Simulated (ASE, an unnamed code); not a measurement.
# How settings change the result for MgTl(100)/C(111) interface (92 atoms)

One fixed geometry of MgTl(100)/C(111) interface (92 atoms) is solved on a ladder of settings. A setting counts as converged where the r.m.s. difference of forces stays under 1 % of the r.m.s. force.

Main program and level: unnamed code; Kohn-Sham DFT, PBE, PAW (set soft_2), plane waves.

## Step 1: The structure

The cell holds 92 atoms: 10 Mg, 10 Tl and 72 C. Its edges and angles: a = 13.214 Å, b = 5.088 Å, c = 14.195 Å, α = 90.0°, β = 90.0°, γ = 101.1°. It derives from MgTl and C. CsCl-type MgTl(100), 2 repeat layers, 5 surface cells, strained +1.01 and -0.84 %; diamond-structure C(111), 3 layers, 12 cells, -0.99 and +0.85 %; outer planes 2.08 Å apart and 2.04 Å at the second interface of the periodic stack; not relaxed, displaced by a Gaussian of 0.02 Å. Regions: MgTl, 20 atoms (10 Mg and 10 Tl); C, 72 atoms (72 C).

Limits known from the start: The cell is under 6 Å thick along one periodic direction, so every atom has periodic images of itself close by, which move with it. The host structure and its lattice constant were typed by rule, without a check against the phase diagram. No spin–orbit coupling is included, so levels derived from the heavy atoms are approximate.

## Step 2: Plane-wave single point

The first run fixes the reference, at a cutoff of 420 eV.

input.yaml

```yaml
crystal:
  lattice:
    - [13.2137, 0.0, 0.0]
    - [-0.97962, 4.9924, 0.0]
    - [0.0, 0.0, 14.19464]
  atoms:
    - { symbol: Mg, position: [0.59826, 0.80013, 0.99955] }
    - { symbol: Tl, position: [0.59936, 0.29244, 0.12751] }
    - { symbol: Mg, position: [0.60219, 0.79817, 0.25779] }
    - { symbol: Tl, position: [0.59802, 0.30337, 0.38405] }
    - { symbol: Mg, position: [0.79738, 0.39207, 0.99937] }
    - { symbol: Tl, position: [0.7972, 0.89956, 0.12632] }
    - { symbol: Mg, position: [0.79972, 0.39694, 0.25799] }
    - { symbol: Tl, position: [0.79786, 0.89516, 0.38198] }
    - { symbol: Mg, position: [0.1994, 0.60056, 0.99922] }
    - { symbol: Tl, position: [0.19893, 0.10089, 0.12537] }
    - { symbol: Mg, position: [0.19903, 0.59434, 0.25424] }
    - { symbol: Tl, position: [0.20199, 0.10357, 0.38234] }
    - { symbol: Mg, position: [0.39985, 0.20131, 0.99956] }
    - { symbol: Tl, position: [0.39952, 0.70597, 0.12765] }
    - { symbol: Mg, position: [0.40009, 0.19805, 0.25514] }
    - { symbol: Tl, position: [0.4004, 0.69956, 0.38225] }
    - { symbol: Mg, position: [0.99913, 0.98982, 0.99904] }
    - { symbol: Tl, position: [0.99876, 0.49908, 0.12994] }
    - { symbol: Mg, position: [0.99978, 0.99376, 0.25509] }
    - { symbol: Tl, position: [0.99963, 0.49881, 0.38363] }
    - { symbol: C, position: [0.02527, 0.41223, 0.56618] }
    - { symbol: C, position: [0.96824, 0.63671, 0.52794] }
    - { symbol: C, position: [0.91531, 0.35692, 0.71033] }
    - { symbol: C, position: [0.02407, 0.41179, 0.67594] }
    - { symbol: C, position: [0.96877, 0.63542, 0.85604] }
    - { symbol: C, position: [0.91298, 0.35046, 0.81786] }
    - { symbol: C, position: [0.0263, 0.90994, 0.56876] }
    - { symbol: C, position: [0.96895, 0.13672, 0.52932] }
    - { symbol: C, position: [0.91441, 0.85301, 0.71376] }
    - { symbol: C, position: [0.02376, 0.91078, 0.6746] }
    - { symbol: C, position: [0.97002, 0.13099, 0.85505] }
    - { symbol: C, position: [0.91294, 0.85453, 0.81784] }
    - { symbol: C, position: [0.85773, 0.58688, 0.56441] }
    - { symbol: C, position: [0.80114, 0.79752, 0.52888] }
    - { symbol: C, position: [0.74869, 0.51415, 0.71224] }
    - { symbol: C, position: [0.85426, 0.57172, 0.67591] }
    - { symbol: C, position: [0.80125, 0.8019, 0.85534] }
    - { symbol: C, position: [0.74798, 0.53138, 0.81992] }
    - { symbol: C, position: [0.85873, 0.0755, 0.56565] }
    - { symbol: C, position: [0.80428, 0.30944, 0.52921] }
    - { symbol: C, position: [0.74693, 0.02193, 0.70782] }
    - { symbol: C, position: [0.86033, 0.0802, 0.67451] }
    - { symbol: C, position: [0.80226, 0.29401, 0.85313] }
    - { symbol: C, position: [0.74874, 0.02577, 0.82017] }
    - { symbol: C, position: [0.68988, 0.24922, 0.56591] }
    - { symbol: C, position: [0.63838, 0.47195, 0.52891] }
    - { symbol: C, position: [0.57911, 0.18559, 0.71184] }
    - { symbol: C, position: [0.69217, 0.24957, 0.67812] }
    - { symbol: C, position: [0.63705, 0.46677, 0.85827] }
    - { symbol: C, position: [0.5796, 0.18578, 0.82196] }
    - { symbol: C, position: [0.69101, 0.74048, 0.56418] }
    - { symbol: C, position: [0.63445, 0.96622, 0.52782] }
    - { symbol: C, position: [0.5807, 0.69305, 0.71092] }
    - { symbol: C, position: [0.69238, 0.74434, 0.676] }
    - { symbol: C, position: [0.638, 0.97225, 0.85496] }
    - { symbol: C, position: [0.57948, 0.68942, 0.82147] }
    - { symbol: C, position: [0.52749, 0.4166, 0.56392] }
    - { symbol: C, position: [0.46902, 0.63305, 0.52789] }
    - { symbol: C, position: [0.4139, 0.36414, 0.71337] }
    - { symbol: C, position: [0.52638, 0.41579, 0.67505] }
    - { symbol: C, position: [0.47106, 0.63239, 0.85548] }
    - { symbol: C, position: [0.41516, 0.35559, 0.81941] }
    - { symbol: C, position: [0.52605, 0.91243, 0.56859] }
    - { symbol: C, position: [0.46933, 0.1364, 0.53032] }
    - { symbol: C, position: [0.41533, 0.86404, 0.70846] }
    - { symbol: C, position: [0.52495, 0.91206, 0.67568] }
    - { symbol: C, position: [0.46797, 0.13204, 0.85677] }
    - { symbol: C, position: [0.41639, 0.85491, 0.81991] }
    - { symbol: C, position: [0.35958, 0.57896, 0.56489] }
    - { symbol: C, position: [0.30407, 0.80288, 0.52676] }
    - { symbol: C, position: [0.24743, 0.52483, 0.71102] }
    - { symbol: C, position: [0.35943, 0.57792, 0.67389] }
    - { symbol: C, position: [0.30237, 0.80143, 0.8552] }
    - { symbol: C, position: [0.24612, 0.52529, 0.82076] }
    - { symbol: C, position: [0.36025, 0.08633, 0.56899] }
    - { symbol: C, position: [0.30051, 0.30134, 0.5286] }
    - { symbol: C, position: [0.24809, 0.01755, 0.70998] }
    - { symbol: C, position: [0.35957, 0.07903, 0.67471] }
    [... 8 atom lines left out ...]
    - { symbol: C, position: [0.19213, 0.74978, 0.56572] }
    - { symbol: C, position: [0.13931, 0.97096, 0.52845] }
    - { symbol: C, position: [0.08109, 0.68699, 0.70827] }
    - { symbol: C, position: [0.19265, 0.74602, 0.67683] }
    - { symbol: C, position: [0.13765, 0.96589, 0.85664] }
    - { symbol: C, position: [0.08059, 0.69574, 0.82106] }
kpoints:
  mp_grid: { grid: [1, 3, 1] }
hamiltonian:
  xc: pbe
scf:
  occupations: { method: fermi_dirac, width: 0.025 }
output:
  forces: true
  stress: true
  populations: intrinsic
  dos:
    method: { smearing: { sigma: 0.1 } }
    de: 0.1
    projected:
      site_lists:
        C: [20, 21, 22, 23, 24, 25, 26, 27, 28, 29, 30, 31, 32, 33, 34, 35, 36, 37, 38, 39, 40, 41, 42, 43, 44, 45, 46, 47, 48, 49, 50, 51, 52, 53, 54, 55, 56, 57, 58, 59, 60, 61, 62, 63, 64, 65, 66, 67, 68, 69, 70, 71, 72, 73, 74, 75, 76, 77, 78, 79, 80, 81, 82, 83, 84, 85, 86, 87, 88, 89, 90, 91]
        Mg: [Mg]
        Tl: [Tl]
        MgTl: [0, 1, 2, 3, 4, 5, 6, 7, 8, 9, 10, 11, 12, 13, 14, 15, 16, 17, 18, 19]
  eigenvalues: true
  write_density: true
  write_potential: true
  volumetric_format: npy
  elf: true
```

Command:

```bash
$ dft run input.yaml --threads 4 --pin off --max-ram 8192MiB --backend cpu --events-out ev --progress --plain --runs-dir out
```

Numbers of over 12 decimals in the logs are rounded to 6 here.

The log of the run:

```text
Engine: dft, aarch64-unknown-linux-gnu
Pseudopotentials: kind: paw
Pseudopotential: Mg, paw, valence charge 10, recommended cutoff 420 eV (normal), Mg.paw
Pseudopotential: Tl, paw, valence charge 13, recommended cutoff 420 eV (normal), Tl.paw
Pseudopotential: C, paw, valence charge 4, recommended cutoff 420 eV (normal), C.paw
[... 5 lines on functional and potentials left out ...]
Crystal: 92 atoms, lattice volume = 936.393 Å³
Basis set: ecut = 420 eV, 18329 PW (Γ), exchange–correlation on 180×72×192 points (8 copies of the dense FFT grid, shifted against one another)
Bands: 351, of which v1, the nominal top of the filled ones, is band 259 counted from 1 (258 counted from 0)
Symmetry: 1 space group operations
Space group: P1 (ITA 1), of the structure as read, at distance tolerance 9.8e-5 Å
k-points: 2 of 3 (time reversal used)
[... 7 lines on functional and potentials left out ...]
Initial density: superposition of atomic densities (neutral atoms: chi_scale 0, normalization atom), corrected by the library's trained network
Initial wavefunctions: pseudopotential atomic-orbital guess
Functional: x = pbe(κ = 0.804, μ = 0.219515), c = pbe(β = 0.066725)
SCF iter   1: F=—  HF=-151702.662224 eV  |F-HF|=—  |Δ(HF+E_count)|=         —  Δρ=9.09e-3  dr2=8.90e0  ethr=1.77e-3  ⟨swp⟩=6.0  Hψ=3024  notcnv=0  defer=145
preconditioner: auto → Kerker (q_TF=auto, 2.472 Å⁻¹)  [metal: Δε(μ)=0.034 eV  Ē_g=14.222 eV  σ=0.025 eV  W_gap=0.32  n_scr=214 (ndim 8)  ℏωp=25.4 eV  f_vac=0.000  D(μ)=23.41/eV (n_scr^D=144)]
SCF iter   2: F=—  HF=-151702.328258 eV  |F-HF|=—  |Δ(HF+E_count)|=   3.34e-1  Δρ=5.23e-3  dr2=4.50e0  ethr=1.72e-3  ⟨swp⟩=1.0  Hψ=808  notcnv=0  defer=148
SCF iter   3: F=—  HF=-151702.020148 eV  |F-HF|=—  |Δ(HF+E_count)|=   3.08e-1  Δρ=2.58e-3  dr2=3.56e-1  ethr=8.68e-4  ⟨swp⟩=2.0  Hψ=592  notcnv=0  defer=152
SCF iter   4: F=—  HF=-151701.995326 eV  |F-HF|=—  |Δ(HF+E_count)|=   2.48e-2  Δρ=1.77e-3  dr2=6.02e-2  ethr=6.87e-5  ⟨swp⟩=3.0  Hψ=839  notcnv=0  defer=155
SCF iter   5: F=—  HF=-151701.990701 eV  |F-HF|=—  |Δ(HF+E_count)|=   4.62e-3  Δρ=5.07e-4  dr2=8.68e-3  ethr=1.16e-5  ⟨swp⟩=2.0  Hψ=565  notcnv=0  defer=155
SCF iter   6: F=—  HF=-151701.989960 eV  |F-HF|=—  |Δ(HF+E_count)|=   7.42e-4  Δρ=2.62e-4  dr2=1.66e-3  ethr=1.68e-6  ⟨swp⟩=2.0  Hψ=725  notcnv=0  defer=155
SCF iter   7: F=—  HF=-151701.989756 eV  |F-HF|=—  |Δ(HF+E_count)|=   2.04e-4  Δρ=1.02e-4  dr2=4.96e-4  ethr=3.21e-7  ⟨swp⟩=2.0  Hψ=798  notcnv=0  defer=155
SCF iter   8: F=—  HF=-151701.989736 eV  |F-HF|=—  |Δ(HF+E_count)|=   1.97e-5  Δρ=4.41e-5  dr2=8.09e-5  ethr=9.58e-8  ⟨swp⟩=2.0  Hψ=620  notcnv=0  defer=155
SCF iter   9: F=—  HF=-151701.990303 eV  |F-HF|=—  |Δ(HF+E_count)|=   5.66e-4  Δρ=1.77e-5  dr2=1.63e-5  ethr=1.56e-8  ⟨swp⟩=2.0  Hψ=715  notcnv=0  defer=155
SCF iter  10: F=—  HF=-151701.990302 eV  |F-HF|=—  |Δ(HF+E_count)|=   8.04e-7  Δρ=8.86e-6  dr2=6.32e-6  ethr=3.14e-9  ⟨swp⟩=2.0  Hψ=664  notcnv=0  defer=155
SCF iter  11: F=—  HF=-151701.990302 eV  |F-HF|=—  |Δ(HF+E_count)|=   2.43e-7  Δρ=2.84e-6  dr2=5.24e-7  ethr=1.22e-9  ⟨swp⟩=1.5  Hψ=548  notcnv=0  defer=155
SCF iter  12: F=—  HF=-151701.990302 eV  |F-HF|=—  |Δ(HF+E_count)|=   3.44e-8  Δρ=1.56e-6  dr2=1.12e-7  ethr=1.93e-11  ⟨swp⟩=24.0  Hψ=6611  notcnv=0
SCF iter  13: F=-151701.990302 eV  HF=-151701.990302 eV  |F-HF|=8.79e-9  |Δ(HF+E_count)|=   4.10e-9  Δρ=7.43e-7  dr2=1.19e-8  ethr=1.93e-11  ⟨swp⟩=7.0  Hψ=3504  notcnv=0
SCF 1 converged in 13 iterations: F = -151701.990302 eV  dr2 = 1.19e-8
  greatest PAW one-centre occupation: 1.000 electrons in one spin orbital (limit 2), on the Mg atom at site 4 (counted from 0), in its partial waves of l = 0
SCF converged after 13 iterations
Free energy (F): -151701.990302 eV
Harris-Foulkes:  -151701.990302 eV  (|F-HF|=8.79e-9)
Internal energy: -151701.936275 eV  (E = F + TS)
E sigma→0 (E₀):  -151701.963288 eV
Entropy (-TS):   -0.054026 eV (-0.587 meV/atom)
Fermi energy:    9.964574 eV
--- Per-component energies (eV) ---
  E_band       = -2649.826909
  E_kinetic    = 10644.556343
  E_local      = -38742.058992  (includes V_loc(G=0)·N_el)
  E_nonlocal   = 6049.634984
  E_hartree    = 14504.446021
  E_xc         = -6070.790080
  E_vxc        = -6106.995244  (∫ρ·V_xc dr)
  E_paw        = -111716.258860  (= ΣΔE_a)
  E_vpaw       = -3503.862641  (= ΣTr[D̂ρ^β])
  E_aug_tail   = 0.000893  (compensation charges beyond the density's cutoff)
  E_ewald      = -26371.466584
  E_smearing   = -0.054026  (= −TS)
  E_closure    = -0.000000  (closes the sum)
  Σ components = -151701.990302   (vs F -151701.990302, Δ=0.00e0)
--- Forces (eV/Å), atoms counted from 1 ---
  atom   1  Mg    -0.15073980    -0.44617149    -1.59078125
  atom   2  Tl     0.00150365     0.11251010    -0.19109068
  atom   3  Mg    -0.05150595     0.06732607     0.08212718
  atom   4  Tl    -0.05450409    -0.75885054    -0.32608414
  atom   5  Mg    -0.12018850     0.44110070    -0.86672007
  atom   6  Tl     0.09571116    -0.06243650    -0.21618120
  atom   7  Mg     0.00909250    -0.10984197     0.14868921
  atom   8  Tl    -0.12772019     0.83076041    -1.09696174
  atom   9  Mg     0.27979512     0.13350013    -1.53593158
  atom  10  Tl     0.05020580    -0.04255817    -0.25364846
  atom  11  Mg    -0.02312069     0.00540300     0.21411965
  atom  12  Tl     0.18563215     0.19873861    -0.20364885
  atom  13  Mg    -0.30269610     0.16652116    -1.67623186
  atom  14  Tl     0.04371487    -0.10913030    -0.29945572
[...]
atom  91  C     -1.29683452     0.36404145    -1.71189957
  atom  92  C     -0.17147602    -1.16519024     1.96882313
  max |Σ_I F_I| component: 1.60e-4 eV/Å
--- Stress (GPa, compression-positive) ---
        2.636274       1.832237      -0.575123
        1.832235      -4.706048       0.249023
       -0.575124       0.249021       1.414293
  P = ⅓ Tr σ = -0.2185 GPa (-2.185 kbar)
--- Band table (eV) ---
  k-point 0: bands = ["-66.9319", "-66.9308", "-66.9022", "-66.8678", [... 335 levels ...], "17.9745", "18.0107", "18.0206", "18.0705", "18.1471", "18.2335", "18.2895", "18.3195", "18.3815", "18.4074", "18.4448", "18.5044"]
  k-point 1: bands = ["-66.9319", "-66.9308", "-66.9022", "-66.8678", [... 335 levels ...], "18.4844", "18.5452", "18.5915", "18.6505", "18.6782", "18.7169", "18.7606", "18.7851", "18.8424", "18.8608", "18.8996", "18.9681"]
--- intrinsic populations: 92 sites ---
  site symbol       q [e]
     0     Mg      8.6376
     1     Tl     14.3268
     2     Mg      8.6151
[...]
91      C      3.9965
  spilling = -0.000000 (of n_electrons = 518.000000)
```

The job ended after 58 s (4 threads of Arm Neoverse V2, shared host; peak memory 2.7 GiB; 3.6 min of CPU time).

The column dr2 measures how far the density is from self-consistency, as an energy; F and HF (Harris–Foulkes) agree once it is small.

Read from the output:

```
free energy                             : -151701.9903 eV
free energy per atom                    : -1648.9347 eV/atom
SCF cycles                              : 13
pressure                                : -0.2185 GPa
r.m.s. force component                  : 1.236 eV/Å
longest force                           : 5.325 eV/Å
Fermi energy                            : 9.965 eV
levels partly filled by over 2 per cent : 5
```

The r.m.s. force component of 1.2 eV/Å and the pressure of -0.22 GPa set the scale for the differences below.

## Step 3: Functional PBEsol

PBEsol restores the gradient expansion of exchange for slowly varying densities and usually gives shorter bonds in solids than PBE.

This step: Kohn-Sham DFT, PBEsol, PAW (set soft_2), plane waves (unnamed code).

input.yaml, as its differences from that of step 2:

```diff
@@ -10,3 +10,3 @@
 hamiltonian:
-  xc: pbe
+  xc: pbesol
 scf:
@@ -16,5 +16,5 @@
   stress: true
-  populations: intrinsic
+  populations: true
   dos:
-    method: { smearing: { sigma: 0.1 } }
+    method: { smearing: { sigma: 0.08 } }
     de: 0.1
@@ -27,5 +27 @@
   eigenvalues: true
-  write_density: true
-  write_potential: true
-  volumetric_format: npy
-  elf: true
```

The log of the run:

```text
[...]
Crystal: 92 atoms, lattice volume = 936.393 Å³
Basis set: ecut = 420 eV, 18329 PW (Γ), exchange–correlation on 180×72×192 points (8 copies of the dense FFT grid, shifted against one another)
Bands: 351, of which v1, the nominal top of the filled ones, is band 259 counted from 1 (258 counted from 0)
Symmetry: 1 space group operations
[...]
k-points: 2 of 3 (time reversal used)
[...]
SCF iter   1: F=—  HF=-149801.890625 eV  |F-HF|=—  |Δ(HF+E_count)|=         —  Δρ=9.28e-3  dr2=5.47e0  ethr=1.77e-3  ⟨swp⟩=6.0  Hψ=3021  notcnv=0  defer=144
[...]
SCF iter  10: F=—  HF=-149801.295642 eV  |F-HF|=—  |Δ(HF+E_count)|=   1.11e-6  Δρ=6.64e-6  dr2=1.13e-6  ethr=2.30e-9  ⟨swp⟩=2.0  Hψ=602  notcnv=0  defer=162
SCF iter  11: F=-149801.295641 eV  HF=-149801.295641 eV  |F-HF|=6.16e-8  |Δ(HF+E_count)|=   1.55e-7  Δρ=2.20e-6  dr2=8.58e-8  ethr=1.93e-11  ⟨swp⟩=18.0  Hψ=5180  notcnv=0
SCF 1 converged in 11 iterations: F = -149801.295641 eV  dr2 = 8.58e-8
[...]
SCF converged after 11 iterations
Free energy (F): -149801.295641 eV
[...]
Internal energy: -149801.242168 eV  (E = F + TS)
E sigma→0 (E₀):  -149801.268904 eV
Entropy (-TS):   -0.053474 eV (-0.581 meV/atom)
Fermi energy:    9.873361 eV
[...]
Σ components = -149801.295641   (vs F -149801.295641, Δ=0.00e0)
--- Forces (eV/Å), atoms counted from 1 ---
  atom   1  Mg    -0.14943727    -0.44089555    -1.58575479
  atom   2  Tl     0.00514870     0.10327875    -0.15515715
  atom   3  Mg    -0.04816491     0.06633499     0.09462450
  atom   4  Tl    -0.04856084    -0.74127480    -0.09732200
[...]
atom  92  C     -0.15795931    -1.16900153     1.89459592
  max |Σ_I F_I| component: 1.42e-4 eV/Å
--- Stress (GPa, compression-positive) ---
       -1.468677       1.820866      -0.589836
        1.820865      -8.812053       0.259681
       -0.589837       0.259680      -2.467175
  P = ⅓ Tr σ = -4.2493 GPa (-42.493 kbar)
--- Band table (eV) ---
[...]
--- Löwdin populations: 92 sites ---
  site symbol       q [e]
     0     Mg      8.6285
     1     Tl     14.2469
     2     Mg      8.5871
[...]
91      C      3.9790
  spilling = 0.005114 (of n_electrons = 518.000000)
```

Run time: 46 s. Hardware: 4 threads; peak memory 2.7 GiB.

Forces differ from the reference by 44 meV/Å r.m.s., 3.6 % of their size; the pressure by -4.0 GPa.

## Step 4: RPW86 exchange with PBE correlation+rVV10

The model changes to rPW86 exchange with PBE correlation+rVV10: the semilocal functional is swapped along with the treatment of dispersion, so the differences belong to both.

This step: Kohn-Sham DFT, rPW86 exchange with PBE correlation+rVV10, PAW (set soft_2), plane waves (unnamed code).

input.yaml, as its differences from that of step 3:

```diff
@@ -10,3 +10,4 @@
 hamiltonian:
-  xc: pbesol
+  xc: { exchange: rpw86, correlation: pbe }
+  dispersion: rvv10
 scf:
@@ -18,3 +19,3 @@
   dos:
-    method: { smearing: { sigma: 0.08 } }
+    method: { smearing: { sigma: 0.1 } }
     de: 0.1
```

The log of the run:

```text
[...]
Crystal: 92 atoms, lattice volume = 936.393 Å³
Basis set: ecut = 420 eV, 18329 PW (Γ), exchange–correlation on 200×80×216 points (8 copies of the dense FFT grid, shifted against one another)
Bands: 351, of which v1, the nominal top of the filled ones, is band 259 counted from 1 (258 counted from 0)
Symmetry: 1 space group operations
[...]
k-points: 2 of 3 (time reversal used)
[... 4 lines on functional and potentials left out ...]
rVV10 density: all electrons in the spheres
[...]
SCF iter   1: F=—  HF=-152759.948553 eV  |F-HF|=—  |Δ(HF+E_count)|=         —  Δρ=1.41e-2  dr2=1.35e1  ethr=1.77e-3  ⟨swp⟩=6.0  Hψ=3020  notcnv=0  defer=145
[...]
SCF iter  12: F=—  HF=-152758.873091 eV  |F-HF|=—  |Δ(HF+E_count)|=   4.87e-8  Δρ=1.57e-6  dr2=1.21e-7  ethr=1.25e-10  ⟨swp⟩=2.0  Hψ=573  notcnv=0  defer=160
SCF iter  13: F=-152758.873091 eV  HF=-152758.873091 eV  |F-HF|=1.29e-8  |Δ(HF+E_count)|=   6.26e-9  Δρ=9.01e-7  dr2=1.59e-8  ethr=1.93e-11  ⟨swp⟩=18.0  Hψ=4188  notcnv=0
SCF 1 converged in 13 iterations: F = -152758.873091 eV  dr2 = 1.59e-8
[...]
SCF converged after 13 iterations
Free energy (F): -152758.873091 eV
[...]
Internal energy: -152758.814069 eV  (E = F + TS)
E sigma→0 (E₀):  -152758.843580 eV
Entropy (-TS):   -0.059021 eV (-0.642 meV/atom)
Fermi energy:    9.969931 eV
[...]
Σ components = -152758.873091   (vs F -152758.873091, Δ=0.00e0)
--- Forces (eV/Å), atoms counted from 1 ---
  atom   1  Mg    -0.14319565    -0.42059273    -1.54765878
  atom   2  Tl    -0.00075067     0.11969244    -0.22999711
  atom   3  Mg    -0.05131664     0.06473592     0.09574594
  atom   4  Tl    -0.06523509    -0.77200359    -0.63309464
[...]
atom  92  C     -0.19580845    -1.15961567     2.09713377
  max |Σ_I F_I| component: 8.39e-5 eV/Å
--- Stress (GPa, compression-positive) ---
        5.026849       1.858359      -0.516458
        1.858351      -2.288066       0.221489
       -0.516462       0.221482       3.492253
  P = ⅓ Tr σ = 2.0770 GPa (20.770 kbar)
--- Band table (eV) ---
[...]
--- Löwdin populations: 92 sites ---
  site symbol       q [e]
     0     Mg      8.6411
     1     Tl     14.2236
     2     Mg      8.6099
[...]
91      C      3.9760
  spilling = 0.005363 (of n_electrons = 518.000000)
```

The job ended after 55 s (4 threads; peak memory 3 GiB).

Keys that differ from the reference: hamiltonian.dispersion = "rvv10", hamiltonian.xc removed, hamiltonian.xc.correlation = "pbe" and hamiltonian.xc.exchange = "rpw86".

Forces differ from the reference by 61 meV/Å r.m.s., 4.9 % of their size; the pressure by +2.3 GPa.

(Continued in part 2 of 3.)

[Logs are printed without paths, hosts, clocks, repeated set-up lines and the standing remarks that a program may print on its own settings, such as how far it seeks lower states.]

[Hosts, paths, dates, database ids (printed as entryN), source tags and the programs' standing remarks are cut or masked in the printed files.]
